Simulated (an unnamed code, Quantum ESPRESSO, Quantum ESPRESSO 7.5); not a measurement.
**Nb2CS2 MXene, 1 layer: biaxial strain by an ASE script**

How do the band edges of Nb2CS2 MXene, 1 layer move against the vacuum when the sheet is stretched?

Main program and level: Quantum ESPRESSO 7.5; plane-wave DFT, PBE, GBRV ultrasoft pseudopotentials (geometry by the unnamed code with PAW datasets; geometry under PBE).

Report form: the programs' logs are mostly left out.

## Step 1: The starting structure

The cell holds 5 atoms: 2 S, 2 Nb and 1 C. Its edges and angles: a = 3.151 Å, b = 3.151 Å, c = 20.992 Å, α = 90.0°, β = 90.0°, γ = 120.0°. It derives from Nb2CS2. Vacuum lies along c.

## Step 2: Geometry from the unnamed code

A relaxation in the unnamed code fixes the structure of this slab for the runs on it.

input.yaml reads:

```yaml
crystal:
  lattice:
    - [3.150576, 0.0, 0.0]
    - [-1.575288, 2.7284788526, 0.0]
    - [0.0, 0.0, 20.9916718374]
  atoms:
    - { symbol: S, position: [0.3333333333, 0.6666666667, 0.3572845488] }
    - { symbol: Nb, position: [0.6666666667, 0.3333333333, 0.4407796882] }
    - { symbol: C, position: [0.0, 0.0, 0.5] }
    - { symbol: Nb, position: [0.3333333333, 0.6666666667, 0.5592203118] }
    - { symbol: S, position: [0.6666666667, 0.3333333333, 0.6427154512] }
kpoints:
  mp_grid: { grid: [12, 12, 1] }
hamiltonian:
  xc: pbe
scf:
  occupations: { method: fermi_dirac, width: 0.05 }
  convergence: { dr2_threshold: 1.0e-08 }
efield:
  axis: 3
  dipole_correction: true
  ramp_position: 0.97
  ramp_width: 0.04
relax:
  f_tol: 0.01
  cell: { fix: [c, alpha, beta] }
output:
  write_potential: true
  write_density: true
  volumetric_format: npy
```

The run is started by

```sh
> dft run input.yaml --threads 2 --pin off --max-ram 4096MiB --backend cpu --events-out ev --progress --plain --runs-dir out
```

Wall time 34 s (2 threads of Arm Neoverse N1, shared host); peak memory 0.45 GiB; 66 s of CPU time.

The steps of the relaxation:

| step | energy less that of the first step (eV) | largest force component (eV/Å) | pressure (GPa) | volume (Å³) |
| --- | --- | --- | --- | --- |
| 1 | 0.0000 | 0.7841 | 1.89 | 180.45 |
| 2 | -0.3001 | 0.4743 | 0.50 | 196.66 |
| 3 | -0.3120 | 0.0747 | -0.38 | 196.29 |
| 4 | -0.3135 | 0.0089 | -0.04 | 195.94 |
| 5* | -0.3181 | 0.0090 | -0.01 | 195.94 |

Relaxation steps marked * repeat the geometry before them on a plane-wave basis chosen anew for their cell, so energy and pressure can jump there.

Forces are held to the 6 operations that the run works with; a distortion that breaks them can't arise in this run.

```csv
cell as run,before,after,change
a (Å),3.151,3.283,+4.2 %
b (Å),3.151,3.283,+4.2 %
```

The atoms that moved most (Å, along periodic axes as changes of fractional coordinates times the final cell, across vacuum about the mean position):

```csv
atom,dx,dy,dz,length
S5,0.000,0.000,-0.166,0.166
S1,0.000,0.000,0.166,0.166
Nb2,0.000,0.000,0.050,0.050
Nb4,0.000,0.000,-0.050,0.050
```

Final coordinates:

```cif
data_structure
_symmetry_space_group_name_H-M 'P 1'
_symmetry_Int_Tables_number 1
_cell_length_a 3.2830
_cell_length_b 3.2830
_cell_length_c 20.9917
_cell_angle_alpha 90.000
_cell_angle_beta 90.000
_cell_angle_gamma 120.000
_cell_volume 195.94
loop_
_atom_site_label
_atom_site_type_symbol
_atom_site_fract_x
_atom_site_fract_y
_atom_site_fract_z
_atom_site_occupancy
S1 S 0.33333 0.66667 0.36521 1
Nb2 Nb 0.66667 0.33333 0.44315 1
C3 C 0.00000 0.00000 0.50000 1
Nb4 Nb 0.33333 0.66667 0.55685 1
S5 S 0.66667 0.33333 0.63479 1
```

This step gave:

| Property | Result |
| --- | --- |
| free energy | -11164.1792 eV |
| energy at zero smearing | -11164.1702 eV |
| smearing term TS | 0.01795 eV |
| Fermi energy | 1.723 eV |
| symmetry operations | 6 |
| work function of the upper face | 5.567 eV |
| work function of the lower face | 5.567 eV |
| dipole along the normal | 4.58e-6 e·Å |

## Step 3: Running the series

Under ESM bc1 levels count from the vacuum, or from the mean of the two vacuum levels where the sheet has a dipole, so band edges at unlike strains can be compared.

Level of this step: plane-wave DFT, PBE, GBRV ultrasoft pseudopotentials (Quantum ESPRESSO 7.5).

run.py reads:

```python
import json
import numpy as np
from ase import Atoms
from ase.calculators.espresso import Espresso, EspressoProfile

profile = EspressoProfile(command='mpirun -n 2 pw.x -nk 2', pseudo_dir='../pseudo')
pseudopotentials = {'C': 'c_pbe_v1.2.uspp.F.UPF', 'Nb': 'nb_pbe_v1.uspp.F.UPF', 'S': 's_pbe_v1.4.uspp.F.UPF'}
system = {'ecutwfc': 40, 'ecutrho': 200, 'occupations': 'smearing', 'smearing': 'fd', 'degauss': 0.002}


def calculator(name, kpts, **extra):
    data = dict(control=dict(tprnfor=True, verbosity='high', disk_io='none'),
                system=system | extra,
                electrons=dict(conv_thr=1e-09, mixing_beta=0.4, mixing_mode='plain',
                               electron_maxstep=100))
    return Espresso(profile=profile, directory=name, pseudopotentials=pseudopotentials, kpts=kpts, input_data=data)


def centre(atoms):
    z = atoms.positions[:, 2]
    atoms.positions[:, 2] -= (z.max() + z.min()) / 2  # ESM wants the slab about z = 0
    return atoms

sheet = Atoms(
    ['S', 'Nb', 'C', 'Nb', 'S'],
    scaled_positions=[
        [0.3333333333, 0.6666666667, 0.3652127756],
        [0.6666666667, 0.3333333333, 0.4431546154],
        [0.0000000000, 0.0000000000, 0.5000000018],
        [0.3333333333, 0.6666666667, 0.5568453862],
        [0.6666666667, 0.3333333333, 0.6347872209]],
    cell=[
        [3.282987050311, 0.000000000000, 0.000000000000],
        [-1.641493525156, 2.843150185865, 0.000000000000],
        [0.000000000000, 0.000000000000, 20.991671837400]],
    pbc=True)

rows = []
for strain in [-0.03, -0.015, 0.0, 0.015, 0.03]:
    atoms = sheet.copy()
    atoms.set_cell(sheet.cell.array * [[1 + strain], [1 + strain], [1]], scale_atoms=True)
    atoms = centre(atoms)
    atoms.calc = calculator(f's{strain:+.3f}', (12, 12, 1), assume_isolated='esm', esm_bc='bc1', nbnd=25)
    energy = atoms.get_potential_energy()
    levels = np.array([atoms.calc.get_eigenvalues(kpt=i) for i in range(len(atoms.calc.get_ibz_k_points()))])
    top, bottom = levels[:, 20].max(), levels[:, 21].min()
    direct = (levels[:, 21] - levels[:, 20]).min()
    rows.append([strain, energy, top, bottom, direct])
    print(f'strain {strain:+.3f}: E = {energy:.5f} eV, valence top {top:.3f}, conduction bottom {bottom:.3f}, '
          f'gap {bottom - top:.3f}, least direct gap {direct:.3f} eV')

x, energy, top, bottom, direct = np.array(rows).T
area = np.linalg.norm(np.cross(*sheet.cell[:2]))
stiffness = np.polyfit(x, energy, 2)[0] / area * 16.0218  # C11 + C12, heights clamped
print(f'valence and conduction edges move by {np.polyfit(x, top, 1)[0]:.2f} and {np.polyfit(x, bottom, 1)[0]:.2f} eV per unit biaxial strain')
print(f'C11 + C12 with clamped heights: {stiffness:.1f} N/m')
json.dump(dict(rows=rows, stiffness=stiffness), open('result.json', 'w'))
```

The run is started by

```sh
> OMP_NUM_THREADS=1 python run.py
```

Read from the output:

| Property | Result |
| --- | --- |
| biaxial stiffness | 342.1 N/m |

Band edge from the vacuum level against biaxial strain:

```csv
biaxial strain (%),valence top (eV),conduction bottom (eV)
-3.00,-4.73,-5.70
-1.50,-4.77,-5.76
0.00,-4.83,-5.82
1.50,-4.90,-5.88
3.00,-5.02,-5.95
```

Gap against biaxial strain:

| biaxial strain (%) | on the mesh (eV) | least direct (eV) |
| --- | --- | --- |
| -3.00 | -0.975 | 0.130 |
| -1.50 | -0.986 | 0.134 |
| 0.00 | -0.990 | 0.0922 |
| 1.50 | -0.987 | 0 |
| 3.00 | -0.930 | 0 |

The energy over the lowest by biaxial strain:

```
biaxial strain (%)  energy over the lowest (meV)
             -3.00                           186
             -1.50                          43.5
              0.00                             0
              1.50                          46.0
              3.00                           173
```

## Step 4: Running the series: PBEsol, GBRV ultrasoft

Level of this step: plane-wave DFT, PBEsol, GBRV ultrasoft pseudopotentials (Quantum ESPRESSO 7.5).

run.py is the input of step 3 with these lines changed:

```diff
@@ -6,3 +6,3 @@
 profile = EspressoProfile(command='mpirun -n 2 pw.x -nk 2', pseudo_dir='../pseudo')
-pseudopotentials = {'C': 'c_pbe_v1.2.uspp.F.UPF', 'Nb': 'nb_pbe_v1.uspp.F.UPF', 'S': 's_pbe_v1.4.uspp.F.UPF'}
+pseudopotentials = {'C': 'c_pbesol_v1.2.uspp.F.UPF', 'Nb': 'nb_pbesol_v1.uspp.F.UPF', 'S': 's_pbesol_v1.4.uspp.F.UPF'}
 system = {'ecutwfc': 40, 'ecutrho': 200, 'occupations': 'smearing', 'smearing': 'fd', 'degauss': 0.002}
```

The run is started by

```sh
> OMP_NUM_THREADS=1 python run.py
```

This step gave:

- biaxial stiffness: 331.4 N/m

The band edge from the vacuum level by biaxial strain:

```
biaxial strain (%)  valence top (eV)  conduction bottom (eV)
             -3.00             -4.78                   -5.75
             -1.50             -4.82                   -5.80
              0.00             -4.87                   -5.86
              1.50             -4.94                   -5.92
              3.00             -5.05                   -5.98
```

Table of gap by biaxial strain:

```
biaxial strain (%)  on the mesh (eV)  least direct (eV)
             -3.00            -0.967              0.117
             -1.50            -0.981              0.123
              0.00            -0.987             0.0993
              1.50            -0.987                  0
              3.00            -0.934                  0
```

Table of energy over the lowest by biaxial strain:

```
biaxial strain (%)  energy over the lowest (meV)
             -3.00                          60.1
             -1.50                             0
              0.00                          36.0
              1.50                           158
              3.00                           359
```

## Step 5: By hand

Under equal strain ε in the plane, E = A (C11 + C12) ε². From the points at ±1.5 %: d²E/dε² = (43.50 + 46.04 − 2 × 0.00) meV / 0.015² = 398 eV, and 398/(2 × 9.334 Å²) × 16.02 = 342 N/m.

## Step 6: Results

```json
{
 "C11 + C12, heights clamped, PBE, GBRV ultrasoft": "342 N/m",
 "C11 + C12, heights clamped, PBEsol, GBRV ultrasoft": "331 N/m"
}
```

The sheet's biaxial stiffness comes to 342 N/m (PBE, GBRV ultrasoft). The bands overlap at every strain: the sheet is a metal, and edges by band count are no gaps. Heights are clamped under strain, which makes a sheet with several atomic planes too stiff. Zero strain is the PBE cell; under PBEsol the energy is lowest near -1.3 %, so its stiffness is taken away from its own minimum. Semilocal gaps are too small. Spin-orbit coupling is left out; depending on the atoms that carry the levels of interest, it can split and shift them by tens to hundreds of meV.

[Logs are printed without paths, hosts, clocks, repeated set-up lines and the standing remarks that a program may print on its own settings, such as how far it seeks lower states.]

[Hosts, paths, dates, database ids (printed as entryN), source tags and the programs' standing remarks are cut or masked in the printed files.]

[Maps of the electrostatic potential energy from the unnamed code leave out the sawtooth potential of an applied field or a dipole correction, so their vacuum need not be flat; planar profiles and work functions include it.]
